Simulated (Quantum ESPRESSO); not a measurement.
## FePt (c/a = 1.203) with spin–orbit coupling along several axes

Which axis do the moments of FePt (c/a = 1.203) prefer, and by how much?

Main program and level: Quantum ESPRESSO 7.5; PBE; plane waves with PseudoDojo 0.4.1 SR PBE standard potentials, then spin–orbit coupling on the fully relativistic files of the same set.

## 1. Starting point

Symmetry: P4/mmm, No. 123, tetragonal system. The conventional cell has a = 2.840 Å, b = 2.840 Å, c = 3.416 Å, α = 90.00°, β = 90.00°, γ = 90.00°. Nearest to Fe lie 8 Pt at 2.64 Å and 4 Fe at 2.84 Å. Nearest to Pt lie 8 Fe at 2.64 Å and 4 Pt at 2.84 Å. Farther neighbours are not listed.

The lattice constants were typed from memory of published values and not checked against a source; the cell is strained from them at fixed volume.

## 2. Collinear run on scalar-relativistic files

pw.in reads:

```
&CONTROL
  calculation = 'scf'
  prefix = 'pwscf'
  outdir = './tmp'
  pseudo_dir = './pseudo'
  disk_io = 'low'
/
&SYSTEM
  ibrav = 0
  celldm(1) = 8
  nat = 2
  ntyp = 2
  ecutwfc = 76
  nbnd = 26
  occupations = 'smearing'
  smearing = 'fd'
  degauss = 0.00367493
  nspin = 2
  starting_magnetization(1) = 0.175
  starting_magnetization(2) = 0
/
&ELECTRONS
  conv_thr = 4d-11
  electron_maxstep = 150
  mixing_beta = 0.3
/
ATOMIC_SPECIES
Fe     55.8450 Fe.upf
Pt    195.0840 Pt.upf
CELL_PARAMETERS alat
   0.6707894684170    0.0000000000000    0.0000000000000
   0.0000000000000    0.6707894684170    0.0000000000000
   0.0000000000000    0.0000000000000    0.8069036065846
ATOMIC_POSITIONS crystal
Fe      0.0000000000    0.0000000000    0.0000000000
Pt      0.5000000000    0.5000000000    0.5000000000
K_POINTS automatic
10 10 10 0 0 0
```

Command:

```sh
$ OMP_NUM_THREADS=1 mpirun -n 4 pw.x -nk 4 -in pw.in > pw.out
```

Log:

```text
Program PWSCF v.7.5 starts

     Message from routine setup:
     using ibrav=0 with symmetry is DISCOURAGED, use correct ibrav instead

     K-points division:     npool     =       4
     Subspace diagonalization in iterative solution of the eigenvalue problem:

     G-vector sticks info
     --------------------
     sticks:   dense  smooth     PW     G-vecs:    dense   smooth      PW
     Sum         697     697    221                16627    16627    2839

     Using Slab Decomposition

     bravais-lattice index     =            0
     lattice parameter (alat)  =       8.0000  a.u.
     unit-cell volume          =     185.8935 (a.u.)^3
     number of atoms/cell      =            2
     number of atomic types    =            2
     number of electrons       =        34.00
     number of Kohn-Sham states=           26
     kinetic-energy cutoff     =      76.0000  Ry
     charge density cutoff     =     304.0000  Ry
     scf convergence threshold =      4.0E-11
     mixing beta               =       0.3000
     number of iterations used =            8  plain     mixing
     Exchange-correlation= PBE
                           (   1   4   3   4   0   0   0)

     celldm(1)=   8.000000  celldm(2)=   0.000000  celldm(3)=   0.000000
     celldm(4)=   0.000000  celldm(5)=   0.000000  celldm(6)=   0.000000

     crystal axes: (cart. coord. in units of alat)
               a(1) = (   0.670789   0.000000   0.000000 )
               a(2) = (   0.000000   0.670789   0.000000 )
               a(3) = (   0.000000   0.000000   0.806904 )

     reciprocal axes: (cart. coord. in units 2 pi/alat)
               b(1) = (  1.490781  0.000000  0.000000 )
               b(2) = (  0.000000  1.490781  0.000000 )
               b(3) = (  0.000000  0.000000  1.239305 )

     PseudoPot. # 1 for Fe read from file:
     Fe.upf
     Pseudo is Norm-conserving + core correction, Zval = 16.0
     Generated using ONCVPSP code by D. R. Hamann
     Using radial grid of 1426 points,  6 beta functions with:
                l(1) =   0
                l(2) =   0
                l(3) =   1
                l(4) =   1
                l(5) =   2
                l(6) =   2

     PseudoPot. # 2 for Pt read from file:
     Pt.upf
     Pseudo is Norm-conserving + core correction, Zval = 18.0
     Generated using ONCVPSP code by D. R. Hamann
     Using radial grid of 1374 points,  8 beta functions with:
                l(1) =   0
                l(2) =   0
                l(3) =   1
                l(4) =   1
                l(5) =   2
                l(6) =   2
                l(7) =   3
                l(8) =   3

     atomic species   valence    mass     pseudopotential
     Fe               16.00    55.84500     Fe( 1.00)
     Pt               18.00   195.08400     Pt( 1.00)

     Starting magnetic structure
     atomic species   magnetization
     Fe              0.175
     Pt              0.000

     16 Sym. Ops., with inversion, found

   Cartesian axes

     site n.     atom                  positions (alat units)
         1        Fe     tau(   1) = (   0.0000000   0.0000000   0.0000000  )
         2        Pt     tau(   2) = (   0.3353947   0.3353947   0.4034518  )

     number of k points=   126  Fermi-Dirac smearing, width (Ry)=  0.0037

     Number of k-points >= 100: set verbosity='high' to print them.

     Dense  grid:    16627 G-vectors     FFT dimensions: (  30,  30,  36)

     Generating pointlists ...
     new r_m :   0.2569 (alat units)  2.0549 (a.u.) for type    1
     new r_m :   0.2569 (alat units)  2.0549 (a.u.) for type    2

     Initial potential from superposition of free atoms

     starting charge      33.9995, renormalised to      34.0000
     Starting wfcs are   20 randomized atomic wfcs +    6 random wfcs

     Self-consistent Calculation

     iteration #  1     ecut=    76.00 Ry     beta= 0.30
     Davidson diagonalization with overlap
     ethr =  1.00E-02,  avg # of iterations =  4.1

     total energy              =    -511.04112862 Ry
     estimated scf accuracy    <       2.13534292 Ry

     total magnetization       =     1.77 Bohr mag/cell
     absolute magnetization    =     1.80 Bohr mag/cell

     iteration #  2     ecut=    76.00 Ry     beta= 0.30
     Davidson diagonalization with overlap
     ethr =  6.28E-03,  avg # of iterations =  1.7

     total energy              =    -511.51950535 Ry
     estimated scf accuracy    <       4.97645321 Ry

     total magnetization       =     2.17 Bohr mag/cell
     absolute magnetization    =     2.23 Bohr mag/cell

     iteration #  3     ecut=    76.00 Ry     beta= 0.30
     Davidson diagonalization with overlap
     ethr =  6.28E-03,  avg # of iterations =  1.1

     total energy              =    -511.85789379 Ry
     estimated scf accuracy    <       0.19684312 Ry

     total magnetization       =     3.29 Bohr mag/cell
     absolute magnetization    =     3.31 Bohr mag/cell

     [... further iterations left out ...]

     iteration # 13     ecut=    76.00 Ry     beta= 0.30
     Davidson diagonalization with overlap
     ethr =  2.14E-11,  avg # of iterations =  2.0

     total energy              =    -511.88718259 Ry
     estimated scf accuracy    <          1.6E-09 Ry

     total magnetization       =     3.50 Bohr mag/cell
     absolute magnetization    =     3.65 Bohr mag/cell

     iteration # 14     ecut=    76.00 Ry     beta= 0.30
     Davidson diagonalization with overlap
     ethr =  4.56E-12,  avg # of iterations =  2.0

     total energy              =    -511.88718259 Ry
     estimated scf accuracy    <          2.7E-10 Ry

     total magnetization       =     3.50 Bohr mag/cell
     absolute magnetization    =     3.65 Bohr mag/cell

     iteration # 15     ecut=    76.00 Ry     beta= 0.30
     Davidson diagonalization with overlap
     ethr =  7.97E-13,  avg # of iterations =  2.0

     total energy              =    -511.88718259 Ry
     estimated scf accuracy    <          6.5E-11 Ry

     total magnetization       =     3.50 Bohr mag/cell
     absolute magnetization    =     3.65 Bohr mag/cell

     iteration # 16     ecut=    76.00 Ry     beta= 0.30
     Davidson diagonalization with overlap
     ethr =  1.90E-13,  avg # of iterations =  1.5

     Magnetic moment per site  (integrated on atomic sphere of radius R)
     atom   1 (R=0.257)  charge= 14.6475  magn=  3.0758
     atom   2 (R=0.257)  charge= 15.6467  magn=  0.4701

     End of self-consistent calculation

     Number of k-points >= 100: set verbosity='high' to print the bands.

     the Fermi energy is    20.9623 ev

!    total energy              =    -511.88718260 Ry
     estimated scf accuracy    <          1.1E-11 Ry
     smearing contrib. (-TS)   =      -0.00114154 Ry
     internal energy E=F+TS    =    -511.88604105 Ry

     The total energy is F=E-TS. E is the sum of the following terms:
     one-electron contribution =    -162.18191658 Ry
     hartree contribution      =     102.69071529 Ry
     xc contribution           =     -83.19716010 Ry
     ewald contribution        =    -369.19767966 Ry

     total magnetization       =     3.50 Bohr mag/cell
     absolute magnetization    =     3.65 Bohr mag/cell

     convergence has been achieved in  16 iterations

=------------------------------------------------------------------------------=
   JOB DONE.
=------------------------------------------------------------------------------=
```

The job ended after 62 s (4 MPI ranks of Arm Neoverse V1, shared host; peak memory 0.43 GiB).

Spin moment in the atom's sphere by atom:

```csv
atom,spin moment in the atom's sphere (μB)
Fe1,3.08
Pt2,0.47
```

This step gave:

| Quantity | Value |
| --- | --- |
| smearing term TS | 0.01553 eV |
| magnetization | 3.502 μB |
| absolute magnetization | 3.651 μB |
| final state | ferromagnetic |

## 3. One pass along [001] on 10×10×10

Each pass runs in a folder of its own that holds a copy of a collinear save from that input. The collinear spin density is turned to the axis, and its potential is diagonalised once with spin–orbit coupling on fully relativistic PseudoDojo files; the sums over occupied states, with the smearing term, are then compared.

pass.in reads:

```
&CONTROL
  calculation = 'nscf'
  prefix = 'pwscf'
  outdir = './tmp'
  pseudo_dir = './pseudo_fr'
  disk_io = 'nowf'
/
&SYSTEM
  ibrav = 0
  celldm(1) = 8
  nat = 2
  ntyp = 2
  ecutwfc = 76
  nbnd = 48
  occupations = 'smearing'
  smearing = 'fd'
  degauss = 0.00367493
  noncolin = .true.
  lspinorb = .true.
  lforcet = .true.
  starting_magnetization(1) = 0.175
  angle1(1) = 0
  angle2(1) = 0
  starting_magnetization(2) = 0
  angle1(2) = 0
  angle2(2) = 0
/
&ELECTRONS
  conv_thr = 4d-11
  electron_maxstep = 150
  mixing_beta = 0.3
  startingpot = 'file'
  startingwfc = 'random'
  diago_thr_init = 1d-09
  diago_full_acc = .true.
/
ATOMIC_SPECIES
Fe     55.8450 Fe.upf
Pt    195.0840 Pt.upf
CELL_PARAMETERS alat
   0.6707894684170    0.0000000000000    0.0000000000000
   0.0000000000000    0.6707894684170    0.0000000000000
   0.0000000000000    0.0000000000000    0.8069036065846
ATOMIC_POSITIONS crystal
Fe      0.0000000000    0.0000000000    0.0000000000
Pt      0.5000000000    0.5000000000    0.5000000000
K_POINTS automatic
10 10 10 0 0 0
```

Command:

```sh
$ OMP_NUM_THREADS=1 mpirun -n 4 pw.x -nk 4 -in pass.in > pass.out
```

Log:

```text
[banner, memory and clock lines left out]
Program PWSCF v.7.5 starts

     Fixed quantization axis for GGA:     0.000000    0.000000    1.000000
     Message from routine setup:
     using ibrav=0 with symmetry is DISCOURAGED, use correct ibrav instead

     bravais-lattice index     =            0
     lattice parameter (alat)  =       8.0000  a.u.
     unit-cell volume          =     185.8935 (a.u.)^3
     number of atoms/cell      =            2
     number of atomic types    =            2
     number of electrons       =        34.00
     number of Kohn-Sham states=           48
     kinetic-energy cutoff     =      76.0000  Ry
     charge density cutoff     =     304.0000  Ry
     Exchange-correlation= PBE
                           (   1   4   3   4   0   0   0)
     Noncollinear calculation with spin-orbit

     [... lines left out ...]
     PseudoPot. # 1 for Fe read from file:
     Fe.upf
     Pseudo is Norm-conserving + core correction, Zval = 16.0

     PseudoPot. # 2 for Pt read from file:
     Pt.upf
     Pseudo is Norm-conserving + core correction, Zval = 18.0

     atomic species   valence    mass     pseudopotential
     Fe               16.00    55.84500     Fe( 1.00)
     Pt               18.00   195.08400     Pt( 1.00)

     16 Sym. Ops., with inversion, found

   Cartesian axes

     site n.     atom                  positions (alat units)
         1        Fe     tau(   1) = (   0.0000000   0.0000000   0.0000000  )
         2        Pt     tau(   2) = (   0.3353947   0.3353947   0.4034518  )

     number of k points=   126  Fermi-Dirac smearing, width (Ry)=  0.0037

     Number of k-points >= 100: set verbosity='high' to print them.

     Dense  grid:    16627 G-vectors     FFT dimensions: (  30,  30,  36)

     Generating pointlists ...
     new r_m :   0.2569 (alat units)  2.0549 (a.u.) for type    1
     new r_m :   0.2569 (alat units)  2.0549 (a.u.) for type    2
     Message from routine read_rhog:
     some spin components not found

 -----------
Spin angles Theta, Phi (degree) =   0.0000  0.0000
 -----------

     The potential is recalculated from file :
     [... lines left out ...]
     Starting wfcs are random

     Band Structure Calculation
     Davidson diagonalization with overlap

     ethr =  1.00E-09,  avg # of iterations = 33.3

     End of band structure calculation

     Number of k-points >= 100: set verbosity='high' to print the bands.

     the Fermi energy is    21.0057 ev
     (compare with:    20.9623 eV, computed in scf)
```

It took 88 s on 4 MPI ranks; peak memory 0.28 GiB; 5.9 min of CPU time.

## 4. One pass along [100] on 10×10×10

pass.in: that of step 3 with these lines changed.

```diff
@@ -21,6 +21,6 @@
   starting_magnetization(1) = 0.175
-  angle1(1) = 0
+  angle1(1) = 90
   angle2(1) = 0
   starting_magnetization(2) = 0
-  angle1(2) = 0
+  angle1(2) = 90
   angle2(2) = 0
```

Log:

```text
     [... lines left out ...]
Program PWSCF v.7.5 starts
     [... lines left out ...]
     number of atoms/cell      =            2
     [... lines left out ...]
     number of electrons       =        34.00
     number of Kohn-Sham states=           48
     kinetic-energy cutoff     =      76.0000  Ry
     charge density cutoff     =     304.0000  Ry
     [... lines left out ...]
     Noncollinear calculation with spin-orbit
     [... lines left out ...]
      8 Sym. Ops., with inversion, found
     [... lines left out ...]
     number of k points=   216  Fermi-Dirac smearing, width (Ry)=  0.0037
     [... lines left out ...]
Spin angles Theta, Phi (degree) =  90.0000  0.0000
     [... lines left out ...]
     the Fermi energy is    20.9985 ev
     (compare with:    20.9623 eV, computed in scf)
```

Run time: 2.5 min. Hardware: 4 MPI ranks; peak memory 0.28 GiB; 9.8 min of CPU time.

## 5. One pass along [001] on 14×14×14

pass.in: that of step 4 with these lines changed.

```diff
@@ -21,6 +21,6 @@
   starting_magnetization(1) = 0.175
-  angle1(1) = 90
+  angle1(1) = 0
   angle2(1) = 0
   starting_magnetization(2) = 0
-  angle1(2) = 90
+  angle1(2) = 0
   angle2(2) = 0
@@ -47,2 +47,2 @@
 K_POINTS automatic
-10 10 10 0 0 0
+14 14 14 0 0 0
```

Log:

```text
     [... lines left out ...]
Program PWSCF v.7.5 starts
     [... lines left out ...]
     number of atoms/cell      =            2
     [... lines left out ...]
     number of electrons       =        34.00
     number of Kohn-Sham states=           48
     kinetic-energy cutoff     =      76.0000  Ry
     charge density cutoff     =     304.0000  Ry
     [... lines left out ...]
     Noncollinear calculation with spin-orbit
     [... lines left out ...]
     16 Sym. Ops., with inversion, found
     [... lines left out ...]
     number of k points=   288  Fermi-Dirac smearing, width (Ry)=  0.0037
     [... lines left out ...]
Spin angles Theta, Phi (degree) =   0.0000  0.0000
     [... lines left out ...]
     the Fermi energy is    21.0035 ev
     (compare with:    20.9623 eV, computed in scf)
```

Run time: 3.4 min. Hardware: 4 MPI ranks; peak memory 0.28 GiB; 13 min of CPU time.

## 6. One pass along [100] on 14×14×14

pass.in: that of step 5 with these lines changed.

```diff
@@ -21,6 +21,6 @@
   starting_magnetization(1) = 0.175
-  angle1(1) = 0
+  angle1(1) = 90
   angle2(1) = 0
   starting_magnetization(2) = 0
-  angle1(2) = 0
+  angle1(2) = 90
   angle2(2) = 0
```

Log:

```text
     [... lines left out ...]
Program PWSCF v.7.5 starts
     [... lines left out ...]
     number of atoms/cell      =            2
     [... lines left out ...]
     number of electrons       =        34.00
     number of Kohn-Sham states=           48
     kinetic-energy cutoff     =      76.0000  Ry
     charge density cutoff     =     304.0000  Ry
     [... lines left out ...]
     Noncollinear calculation with spin-orbit
     [... lines left out ...]
      8 Sym. Ops., with inversion, found
     [... lines left out ...]
     number of k points=   512  Fermi-Dirac smearing, width (Ry)=  0.0037
     [... lines left out ...]
Spin angles Theta, Phi (degree) =  90.0000  0.0000
     [... lines left out ...]
     the Fermi energy is    20.9940 ev
     (compare with:    20.9623 eV, computed in scf)
```

Wall time 6.1 min (4 MPI ranks); peak memory 0.29 GiB; 25 min of CPU time.

## 7. The smearing term

The sum of energies times occupations is what pw.x prints as eband (for fewer than 100 k points). With Fermi–Dirac smearing the quantity to compare holds −TS as well, computed here from the energies and weights in the run's XML file (meV a cell, from the first axis, mesh 14×14×14):

```csv
axis,plain sum,−TS,free energy
[001],0.0000,0.0000,0.0000
[100],0.1124,-0.1856,-0.0732
```

## 8. Anisotropy

A pass yields neither state nor moment: for the force theorem these columns are the collinear run's. Anisotropy, by row:

```csv
way,mesh,axis,state,energy less the first axis' (meV a primitive cell),largest spin moment (μB),CPU time (s)
force theorem,10x10x10,[001],ferromagnetic,0,3.076,352.9
force theorem,10x10x10,[100],ferromagnetic,0.4133,3.076,586.9
force theorem,14x14x14,[001],ferromagnetic,0,3.076,803.8
force theorem,14x14x14,[100],ferromagnetic,-0.07318,3.076,1472
```

## 9. Outcome

```json
{
  "state": "ferromagnetic",
  "largest spin moment": "3.08 μB",
  "easy axis of those tried, on this mesh": "not resolved",
  "energy along [100] less [001] (force theorem)": "-0.0732 meV a primitive cell, -0.43 MJ/m³"
}
```

What this shows: On 14×14×14, leaving out the smearing term would shift a difference by 0.19 meV, against 0.073 meV for the largest, and would turn a sign. Differences this small usually change with the mesh, so the easy axis is taken as not resolved. By the force theorem the difference for the second axis goes 0.41 meV on 10×10×10 and -0.073 meV on 14×14×14, so it has not settled with the mesh. Shape anisotropy is not included. The moments were started parallel in the primitive cell; if the crystal orders otherwise, its anisotropy is another. The cutoff lies under the 90 Ry that these files are usually run at.

[Logs and program files are shortened in this print: banners, set-up blocks, solver, clock and traceback lines can be left out without a mark of their own.]

[Logs are printed without paths, hosts, clocks, repeated set-up lines and the standing remarks that a program may print on its own settings, such as how far it seeks lower states.]

[Hosts, paths, dates, database ids (printed as entryN), source tags and the programs' standing remarks are cut or masked in the printed files.]

[Where a cell is said to come from a database of computed structures, the database is the Materials Project.]
